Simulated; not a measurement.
## CN and Li on Zr(0001), fcc start, 2x2 cell: photoemission fingerprints

What would XPS and UPS show for CN and Li on Zr(0001), fcc start, 2x2 cell?

Calculated with an electronic-structure code; DFT, PBE, plane-wave PAW, default files, scalar-relativistic.

Most raw output is cut from this account.

**1. The starting structure**

The cell holds 4 atoms: 4 Zr. Its edges and angles: a = 3.230 Å, b = 3.230 Å, c = 22.755 Å, α = 90.0°, β = 90.0°, γ = 60.0°. It derives from Zr. Vacuum lies along c.

**2. The clean face**

The clean face is the reference for what the added atoms change.

File input.yaml:

```yaml
crystal:
  lattice:
    - [3.23, 0.0, 0.0]
    - [1.615, 2.7972620542, 0.0]
    - [0.0, 0.0, 22.755]
  atoms:
    - { symbol: Zr, position: [0.0, 0.0, 0.670402109] }
    - { symbol: Zr, position: [0.666666667, 0.666666667, 0.556800703] }
    - { symbol: Zr, position: [0.0, 0.0, 0.443199297] }
    - { symbol: Zr, position: [0.666666667, 0.666666667, 0.329597891] }
kpoints:
  mp_grid: { grid: [18, 18, 1] }
scf:
  occupations: { method: fermi_dirac, width: 0.05 }
  n_extra_bands: 12
hamiltonian:
  xc: pbe
  pseudopotentials: { kind: paw }
output:
  forces: true
  write_potential: true
  volumetric_format: []
  dos:
    projected: true
    de: 0.05
    e_range: [-30, 12]
    method: { smearing: { sigma: 0.1, scheme: gaussian } }
efield:
  axis: 3
  dipole_correction: true
relax:
  f_tol: 0.03
  max_steps: 50
  constraints: [{ sites: [2, 3] }]
```

The run is started by

```console
$ dft run input.yaml --threads 8 --pin off --max-ram 20480MiB --backend cpu --events-out ev --progress --plain --runs-dir out
```

Run time: 15 s. Hardware: 8 threads of AMD EPYC 7R43, shared host; peak memory 0.85 GiB.

The steps of the relaxation:

```
step  energy less that of the first step (eV)  largest force component (eV/Å)
   1                                   0.0000                          0.6210
   2                                  -0.0241                          0.5316
   3                                  -0.0446                          0.0689
   4                                  -0.0452                          0.0247
```

The run keeps the 6 symmetry operations that it works with, so distortions that break them were not tested.

The atoms that moved most (Å):

```csv
atom,dx,dy,dz,length
Zr2,0.000,0.000,0.090,0.090
Zr1,0.000,0.000,-0.063,0.063
```

The relaxed structure:

```xyz
4
Lattice="3.2300 0.0000 0.0000 1.6150 2.7973 0.0000 0.0000 0.0000 22.7550" Properties=species:S:1:pos:R:3
Zr    0.0000    0.0000   15.1916
Zr    3.2300    1.8648   12.7604
Zr    0.0000    0.0000   10.0850
Zr    3.2300    1.8648    7.5000
```

Numbers from this step:

```yaml
free_energy: -16733.4937 eV
energy_at_zero_smearing: -16733.4638 eV
smearing_term_ts: 0.05965 eV
fermi_energy: 4.186 eV
symmetry_operations: 6
zero_of_energy: Fermi level
share_of_occupied_states_in_no_projected_shell: 0.0069 of the occupied states in the window
dos_at_the_fermi_level: 7.377 states/eV/cell
work_function_upper_face: 4.159 eV
work_function_lower_face: 4.181 eV
```

The DOS has structure finer than the step of the table below, so its rows give means over 1 eV, whole bins alone (the curve runs from -29.1 to 2.77 eV). Peaks (eV: height): total -27.2: 26.1, -26.7: 27.0, -0.8: 8.27, 0.9: 9.67; Zr 4d -0.8: 7.21, 0.4: 7.21, 0.9: 8.62, 1.7: 6.59; Zr 5s -3.8: 0.850, -2.7: 1.38, -2.2: 1.24, -0.8: 0.781; Zr 5p* 0.7: 0.618, 1.4: 0.607, 1.8: 0.480, 2.5: 0.297; Zr 4p -27.2: 25.6, -26.7: 26.7.

* holds the states left over by the projection beside any projected weight of its own. The DOS by E, zero at the Fermi level; means over each step; values in states/eV/cell:

```
E (eV)   total    Zr 4d    Zr 5s   Zr 5p*   Zr 4p
   -28  0.0370   3.0e-4   2.2e-4        0  0.0365
   -27    19.4    0.170    0.121        0    19.1
   -26    4.61   0.0192  0.00666        0    4.59
   -25       0        0        0        0       0
   -24       0        0        0        0       0
   -23       0        0        0        0       0
   -22       0        0        0        0       0
   -21       0        0        0        0       0
   -20       0        0        0        0       0
   -19       0        0        0        0       0
   -18       0        0        0        0       0
   -17       0        0        0        0       0
   -16       0        0        0        0       0
   -15       0        0        0        0       0
   -14       0        0        0        0       0
   -13       0        0        0        0       0
   -12       0        0        0        0       0
   -11       0        0        0        0       0
   -10       0        0        0        0       0
    -9       0        0        0        0       0
    -8       0        0        0        0       0
    -7       0        0        0        0       0
    -6       0        0   1.2e-5        0       0
    -5   0.208  0.00203    0.202  0.00349       0
    -4   0.614   0.0444    0.552   0.0181       0
    -3    2.18     1.05     1.08   0.0525       0
    -2    4.66     3.74    0.821   0.0990       0
    -1    5.67     5.07    0.410    0.188       0
     0    6.27     5.43    0.480    0.367       0
     1    7.25     6.28    0.425    0.541       0
     2    4.50     4.00    0.199    0.308       0
```

Simulated valence spectra by photon energy, shown to 13 eV, since a deeper line would dwarf them at some energies; the 100 % can be that line's tail at the edge; this run's widths, added to any smearing of the DOS itself: Gaussian 0.15 eV, Lorentzian 0.2 eV plus 0.03 an eV of depth. Table of intensity by binding energy, zero at the Fermi level; values in % of the maximum within 13 eV:

```
binding energy (eV)  21.2 eV  60 eV  1486.7 eV  5414.7 eV  8047.8 eV
               -1.0     2.32   2.57       2.79       3.81       3.42
               -0.5     5.52   5.88       6.00       7.12       6.22
                0.0     51.4   53.2       51.7       52.9       44.3
                0.5     71.4   73.4       71.9       74.2       62.8
                1.0     93.6   94.3       92.3       87.5       70.1
                1.5     67.8   68.9       67.3       66.2       54.4
                2.0     70.5   72.5       74.4       93.4       88.3
                2.5     50.3   55.5       57.7       95.1       99.8
                3.0     17.6   23.0       26.0       66.3       77.2
                3.5     5.83   10.1       12.6       43.7       53.3
                4.0     2.67   6.03       8.12       32.8       40.6
                4.5     1.46   3.72       5.32       22.2       27.4
                5.0    0.907   2.43       3.66       15.0       18.3
                5.5    0.620   1.25       1.90       5.90       6.60
                6.0    0.467  0.908       1.44       3.88       4.01
                6.5    0.369  0.772       1.30       3.39       3.38
                7.0    0.301  0.695       1.24       3.21       3.13
                7.5    0.250  0.648       1.21       3.15       3.04
                8.0    0.211  0.620       1.20       3.17       3.03
                8.5    0.181  0.605       1.22       3.23       3.07
                9.0    0.157  0.599       1.24       3.33       3.15
                9.5    0.138  0.601       1.28       3.46       3.25
               10.0    0.122  0.609       1.33       3.61       3.39
               10.5    0.108  0.623       1.39       3.79       3.55
               11.0   0.0969  0.642       1.45       3.99       3.74
               11.5        -  0.667       1.53       4.22       3.95
               12.0        -  0.697       1.62       4.48       4.19
               12.5        -  0.732       1.72       4.78       4.46
```

The planar mean, electrostatic potential oscillates, so the rows of the table below give means over windows of 1 Å about each position, cut where the curve ends. Its maxima inside the range that stand out by 2 % of the span (Å: eV): 8.8: -0.0689, 11.4: 0.223, 13.9: -1.02. Its minima: 7.5: -18.1, 10.1: -17.9, 12.8: -17.8, 15.2: -18.1.

From the Fermi level. Table of planar mean, electrostatic potential by z; means over each step:

z (Å), planar mean, electrostatic potential (eV) and a bar from the least value:
```
        0        4.2 ##############################
        1        4.2 ##############################
        2        4.2 ##############################
        3        4.2 ##############################
        4        4.1 ##############################
        5        3.9 #############################
        6        1.6 ##########################
        7      -10.9 #######
        8      -10.5 #######
        9       -2.3 ####################
       10      -15.2 
       11       -4.0 #################
       12       -6.2 ##############
       13      -14.0 ##
       14       -2.7 ###################
       15      -14.7 #
       16       -5.7 ###############
       17        2.8 ############################
       18        4.0 ##############################
       19        4.1 ##############################
       20        4.2 ##############################
       21        4.2 ##############################
       22        4.2 ##############################
```

Recipe: projected DOS times atomic cross section and asymmetry factor (linear light, 10° from the polarisation), occupied states only, Fermi edge at 300 K, a Lorentzian width of 0.2 eV growing by 0.03 eV per eV of binding energy, and a resolution of 0.15 eV. Each atom is damped by exp[−depth/(λ cos θ)], θ = 45° from the normal, λ from the universal curve. Curves are cut 10 eV under the photon energy, above any shell that the free atom's threshold puts out of reach, or at the lower edge of the window: 11.2 eV at 21.2 eV, 29.1 eV at 60 eV, 29.1 eV at 1486.7 eV, 29.1 eV at 5414.7 eV and 29.1 eV at 8047.8 eV. Matrix elements of the solid and inelastic losses aren't modelled, nor non-dipole terms, which matter above 3 keV.

Share of each shell in the spectrum's area (%), by photon energy:

```
shell  21.2 eV  60 eV  1486.7 eV  5414.7 eV  8047.8 eV
Zr 5s      0.3    2.1        1.4        3.1        4.3
Zr 4p      0.0   76.2       88.9       94.3       93.9
Zr 4d     99.5   21.6        9.6        2.5        1.7
```

Cross sections used, in Mb an electron:

| shell | 21.2 eV | 60 eV | 1486.7 eV | 5414.7 eV | 8047.8 eV |
| --- | --- | --- | --- | --- | --- |
| Zr 5s | 0.033 | 0.028 | 2.2e-4 | 1.8e-5 | 7.7e-6 |
| Zr 4p | - | 0.21 | 0.0024 | 1.1e-4 | 3.5e-5 |
| Zr 4d | 5.5 | 0.081 | 5.6e-4 | 6.9e-6 | 1.5e-6 |

At the Fermi level the DOS is 7.38 states/eV a cell, and on the broadened curves Zr 4d holds 86 % of the total there.

**3. Relaxing the atoms**

System of this step: LiZr16CN. The cell holds 19 atoms: 1 N, 1 Li, 1 C and 16 Zr. Cell: a = 6.460 Å, b = 6.460 Å, c = 25.085 Å, α = 90.0°, β = 90.0°, γ = 60.0°. It derives from Zr. How the cell was made: adsorbate; added: CN; second: Li; site: fcc; coverage 0.25 monolayer; cell: 2x2; on one face. Regions: ad, 3 atoms (1 N, 1 Li and 1 C); L1, 4 atoms (4 Zr); L2, 4 atoms (4 Zr); L3, 4 atoms (4 Zr); rest, 4 atoms (4 Zr). Vacuum lies along c.

The cut or typed positions aren't at rest, and spectra shift with geometry, so the relaxation comes first. 8 atoms are held to stand for the bulk. A dipole correction cancels the field between unlike faces.

File input.yaml:

```yaml
crystal:
  lattice:
    - [6.46, 0.0, 0.0]
    - [3.23, 5.5945241084, 0.0]
    - [0.0, 0.0, 25.085]
  atoms:
    - { symbol: "N", position: [0.16692823, 0.166666667, 0.701016544] }
    - { symbol: Li, position: [0.833684339, 0.833333333, 0.67390871] }
    - { symbol: C, position: [0.168926126, 0.166666667, 0.65397648] }
    - { symbol: Zr, position: [0.0, 0.0, 0.60813235] }
    - { symbol: Zr, position: [0.5, 0.0, 0.60813235] }
    - { symbol: Zr, position: [0.0, 0.5, 0.60813235] }
    - { symbol: Zr, position: [0.5, 0.5, 0.60813235] }
    - { symbol: Zr, position: [0.833333333, 0.333333333, 0.505082719] }
    - { symbol: Zr, position: [0.333333333, 0.333333333, 0.505082719] }
    - { symbol: Zr, position: [0.833333333, 0.833333333, 0.505082719] }
    - { symbol: Zr, position: [0.333333333, 0.833333333, 0.505082719] }
    - { symbol: Zr, position: [0.0, 0.0, 0.402033088] }
    - { symbol: Zr, position: [0.5, 0.0, 0.402033088] }
    - { symbol: Zr, position: [0.0, 0.5, 0.402033088] }
    - { symbol: Zr, position: [0.5, 0.5, 0.402033088] }
    - { symbol: Zr, position: [0.833333333, 0.333333333, 0.298983456] }
    - { symbol: Zr, position: [0.333333333, 0.333333333, 0.298983456] }
    - { symbol: Zr, position: [0.833333333, 0.833333333, 0.298983456] }
    - { symbol: Zr, position: [0.333333333, 0.833333333, 0.298983456] }
kpoints:
  mp_grid: { grid: [6, 6, 1] }
scf:
  occupations: { method: fermi_dirac, width: 0.05 }
  n_extra_bands: 15
hamiltonian:
  xc: pbe
  pseudopotentials: { kind: paw }
output:
  forces: true
  write_potential: true
  volumetric_format: []
efield:
  axis: 3
  dipole_correction: true
relax:
  f_tol: 0.03
  max_steps: 45
  constraints: [{ sites: [11, 12, 13, 14, 15, 16, 17, 18] }]
```

Wall time 14 min (8 threads); peak memory 4.6 GiB; 1.8 h of CPU time.

Relaxation path (22 of 32):

```csv
step,energy less that of the first step (eV),largest force component (eV/Å)
1,0.0000,3.1454
2,-1.1889,1.9534
4,-1.9532,0.5866
5,-2.0520,1.3922
7,-2.2729,1.3415
8,-2.4579,1.5691
10,-2.8338,0.6865
11,-2.9770,0.5783
13,-3.1390,0.8435
14,-3.2946,0.8816
16,-3.4915,0.4532
17,-3.5409,0.2489
19,-3.5880,0.1085
20,-3.6079,0.1112
22,-3.6759,0.1666
23,-3.7384,0.2413
25,-3.8934,0.1869
26,-3.9264,0.1827
28,-3.9361,0.1149
29,-3.9399,0.0621
31,-3.9410,0.0267
32,-3.9414,0.0236
```

Relaxation step 27 was tried and not accepted.

The atoms that moved most (Å):

```
atom      dx      dy      dz  length
  N1  -1.482   0.792  -1.054   1.983
 Li2   1.176   1.132   0.777   1.808
  C3  -0.319   0.095   0.079   0.342
 Zr5  -0.212   0.129   0.207   0.323
 Zr7   0.136  -0.063   0.285   0.322
 Zr4  -0.056   0.012  -0.298   0.303
 Zr9   0.047   0.052   0.192   0.204
 Zr6  -0.006   0.150   0.099   0.180
```

Final coordinates:

```cif
data_structure
_symmetry_space_group_name_H-M 'P 1'
_symmetry_Int_Tables_number 1
_cell_length_a 6.4600
_cell_length_b 6.4600
_cell_length_c 25.0850
_cell_angle_alpha 90.000
_cell_angle_beta 90.000
_cell_angle_gamma 60.000
_cell_volume 906.59
loop_
_atom_site_label
_atom_site_type_symbol
_atom_site_fract_x
_atom_site_fract_y
_atom_site_fract_z
_atom_site_occupancy
N1 N 0.86679 0.30827 0.65901 1
Li2 Li 0.91457 0.03571 0.70489 1
C3 C 0.11099 0.18373 0.65713 1
Zr4 Zr 0.99024 0.00215 0.59627 1
Zr5 Zr 0.45572 0.02304 0.61640 1
Zr6 Zr 0.98572 0.52686 0.61207 1
Zr7 Zr 0.52669 0.48878 0.61951 1
Zr8 Zr 0.83525 0.34443 0.50526 1
Zr9 Zr 0.33593 0.34256 0.51274 1
Zr10 Zr 0.82303 0.83316 0.50366 1
Zr11 Zr 0.35016 0.81931 0.50805 1
Zr12 Zr 0.00000 0.00000 0.40203 1
Zr13 Zr 0.50000 0.00000 0.40203 1
Zr14 Zr 0.00000 0.50000 0.40203 1
Zr15 Zr 0.50000 0.50000 0.40203 1
Zr16 Zr 0.83333 0.33333 0.29898 1
Zr17 Zr 0.33333 0.33333 0.29898 1
Zr18 Zr 0.83333 0.83333 0.29898 1
Zr19 Zr 0.33333 0.83333 0.29898 1
```

This step gave:

```
free energy               : -67776.3169 eV
energy at zero smearing   : -67776.2180 eV
smearing term TS          : 0.1977 eV
Fermi energy              : 4.115 eV
symmetry operations       : 1
work function, upper face : 2.579 eV
work function, lower face : 4.224 eV
```

The relaxation ends 207 meV an atom lower, with a largest force component of 0.024 eV/Å on the free atoms. For the work function, upper face, step 2 gave 4.16 eV; this run, with 19 atoms, gives 2.58 eV (-38 %).

**4. Bands by layer**

This is the main run. States are solved along the surface zone's path and weighed by where they lie along the normal, since photoemission sees the top layers. The cell holds 4 small cells, so the bands are unfolded.

File input.yaml:

```yaml
crystal:
  lattice:
    - [6.46, 0.0, 0.0]
    - [3.23, 5.5945241084, 0.0]
    - [0.0, 0.0, 25.085]
  atoms:
    - { symbol: "N", position: [-0.1332108143, 0.3082701756, 0.6590090738] }
    - { symbol: Li, position: [0.91456808, 1.0357143835, 0.7048859632] }
    - { symbol: C, position: [0.1109902596, 0.1837333514, 0.6571271932] }
    - { symbol: Zr, position: [-0.0097586001, 0.0021536347, 0.5962712913] }
    - { symbol: Zr, position: [0.4557194518, 0.0230382986, 0.6164019227] }
    - { symbol: Zr, position: [-0.0142847844, 0.5268557934, 0.6120708651] }
    - { symbol: Zr, position: [0.5266857222, 0.4887794122, 0.6195050959] }
    - { symbol: Zr, position: [0.8352452605, 0.3444339061, 0.5052624309] }
    - { symbol: Zr, position: [0.3359335079, 0.3425588588, 0.5127355696] }
    - { symbol: Zr, position: [0.8230275196, 0.8331555168, 0.5036613036] }
    - { symbol: Zr, position: [0.3501558603, 0.8193067712, 0.5080520568] }
    - { symbol: Zr, position: [0.0, 0.0, 0.402033088] }
    - { symbol: Zr, position: [0.5, 0.0, 0.402033088] }
    - { symbol: Zr, position: [0.0, 0.5, 0.402033088] }
    - { symbol: Zr, position: [0.5, 0.5, 0.402033088] }
    - { symbol: Zr, position: [0.833333333, 0.333333333, 0.298983456] }
    - { symbol: Zr, position: [0.333333333, 0.333333333, 0.298983456] }
    - { symbol: Zr, position: [0.833333333, 0.833333333, 0.298983456] }
    - { symbol: Zr, position: [0.333333333, 0.833333333, 0.298983456] }
kpoints:
  mp_grid: { grid: [6, 6, 1] }
scf:
  occupations: { method: fermi_dirac, width: 0.05 }
  n_extra_bands: 26
hamiltonian:
  xc: pbe
  pseudopotentials: { kind: paw }
output:
  forces: true
  write_potential: true
  volumetric_format: []
  efg: { contact_densities: true }
  dos:
    projected:
      site_lists:
        adsorbate: [0, 1, 2]
        layer_1: [3, 4, 5, 6]
        layer_2: [7, 8, 9, 10]
        layer_3: [11, 12, 13, 14]
        other_layers: [15, 16, 17, 18]
    de: 0.05
    e_range: [-30, 12]
    method: { smearing: { sigma: 0.15, scheme: gaussian } }
  eigenstates:
    kpoints:
      - [0.33333333, -0.33333333, 0.0]
      - [0.25, -0.375, 0.0]
      - [0.16666667, -0.41666667, 0.0]
      - [0.08333333, -0.45833333, 0.0]
      - [0.0, 0.5, 0.0]
      - [-0.08333333, 0.45833333, 0.0]
      # [... 29 more points ...]
      - [0.25, 0.5, 0.0]
      - [0.29166667, -0.41666667, 0.0]
    e_range: [-8.0, 4.0]
    unfold:
      supercell_matrix: [[2, 0, 0], [0, 2, 0], [0, 0, 1]]
      layers:
        axis: 3
        edges: [0.139526, 0.427439, 0.427539, 0.58218, 0.58228, 0.864342]
efield:
  axis: 3
  dipole_correction: true
```

Wall time 2.5 min (8 threads); peak memory 7.1 GiB; 19 min of CPU time.

Numbers from this step:

| Property | Result |
| --- | --- |
| Fermi energy | 4.119 eV |
| share of occupied states in no projected shell | 0.0077 of the occupied states in the window |
| DOS at the Fermi level | 24.18 states/eV/cell |

A(k,E), total over k along the path and E. Zero: Fermi level.

Ten even steps from '0' (0.03 eV⁻¹) to '9' (7.29 eV⁻¹), each cell a mean:
```
122222455554444565322334332221
111233234688888753334544443211
222333334579997544344333333322
555444344565556654333332344455
555433345544334454432111123455
444554454321111234332222223444
665556532111111112333333333456
655433321100000011223333334456
334433222100000012333222334433
111232112211011122223344443211
000012111221112211123333321000
000000111111111111121000000000
000000011111111111100000000000
000000001011111111000000000000
000000001110000110000000000000
000000000112112100000000000000
000000000011111000000000000000
000000000001111000000000000000
000000000000000000000000000000
000000000000000000000000000000
000000000000000000000000000000
000000000000000000000000000000
```
Columns: k along the path (Å⁻¹) from 0 to 3.07; rows upwards: E (eV) from -7.7 to 1.82.

A(k,E), top over k along the path and E. Zero: Fermi level.

Ten even steps from '0' (0.02 eV⁻¹) to '9' (1.26 eV⁻¹), each cell a mean:
```
333334456677887776443444444333
233443345799999975344444555432
334433335678888754444444444443
665544445667776655554444444456
555554455555555555554322223455
344455555432222344433322233344
455556654332223333444433334454
555555543222222223333333344445
444444444322222234443333333444
222222223433223333333333333222
110011111223333221112223221001
000000011011111111100000000000
000000000000000000000000000000
000000000000000000000000000000
000000000000000000000000000000
111122233322222333221111111111
111112222333333322222222221111
333333444444444444333333333333
111111112223333221112222222111
000000000000000000000000000000
000000000000000000000000000000
000000000000000000000000000000
```
Columns: k along the path (Å⁻¹) from 0 to 3.07; rows upwards: E (eV) from -7.7 to 1.82.

A(k,E), middle over k along the path and E. Zero: Fermi level.

Values in eV⁻¹, 12 rows by 16 columns, each cell a mean:
```
0.42 0.53 0.62 0.81 1.15 1.51 1.46 1.48 1.39 1.00 0.91 1.05 1.03 0.86 0.58 0.43
0.54 0.70 0.91 0.90 1.01 1.40 1.82 1.68 1.15 0.90 0.92 0.88 0.90 0.93 0.68 0.54
1.17 1.16 0.94 0.87 1.02 0.94 0.67 0.76 1.03 0.90 0.66 0.48 0.43 0.65 1.15 1.17
1.81 1.36 1.13 1.04 0.66 0.30 0.22 0.24 0.42 0.79 0.86 0.82 0.83 0.90 1.25 1.81
1.19 1.36 1.09 0.78 0.50 0.21 0.15 0.16 0.29 0.60 0.78 0.80 0.76 0.90 1.22 1.17
0.22 0.32 0.69 0.55 0.40 0.46 0.36 0.40 0.46 0.44 0.74 1.08 1.14 1.00 0.47 0.22
0.07 0.08 0.14 0.46 0.42 0.34 0.31 0.31 0.38 0.48 0.45 0.22 0.19 0.14 0.08 0.07
0.03 0.04 0.04 0.11 0.41 0.35 0.40 0.38 0.39 0.32 0.08 0.06 0.05 0.05 0.04 0.03
0.02 0.03 0.03 0.04 0.10 0.34 0.37 0.38 0.24 0.06 0.04 0.04 0.04 0.03 0.03 0.02
0.02 0.02 0.03 0.03 0.05 0.10 0.16 0.13 0.07 0.04 0.03 0.03 0.03 0.03 0.02 0.02
0.01 0.01 0.01 0.01 0.02 0.03 0.05 0.04 0.02 0.02 0.01 0.01 0.02 0.01 0.01 0.01
0.01 0.01 0.01 0.01 0.01 0.01 0.02 0.01 0.01 0.01 0.01 0.01 0.01 0.01 0.01 0.01
```
Columns: k along the path (Å⁻¹) from 0 to 3.07; rows upwards: E (eV) from -7.7 to 1.82.

(Part 1 of 3 ends here.)

[Logs are printed without paths, hosts, clocks, repeated set-up lines and the standing remarks that a program may print on its own settings, such as how far it seeks lower states.]

[Hosts, paths, dates, database ids (printed as entryN), source tags and the programs' standing remarks are cut or masked in the printed files.]

[Maps of the electrostatic potential energy from the program leave out the sawtooth potential of an applied field or a dipole correction, so their vacuum need not be flat; work functions include it.]
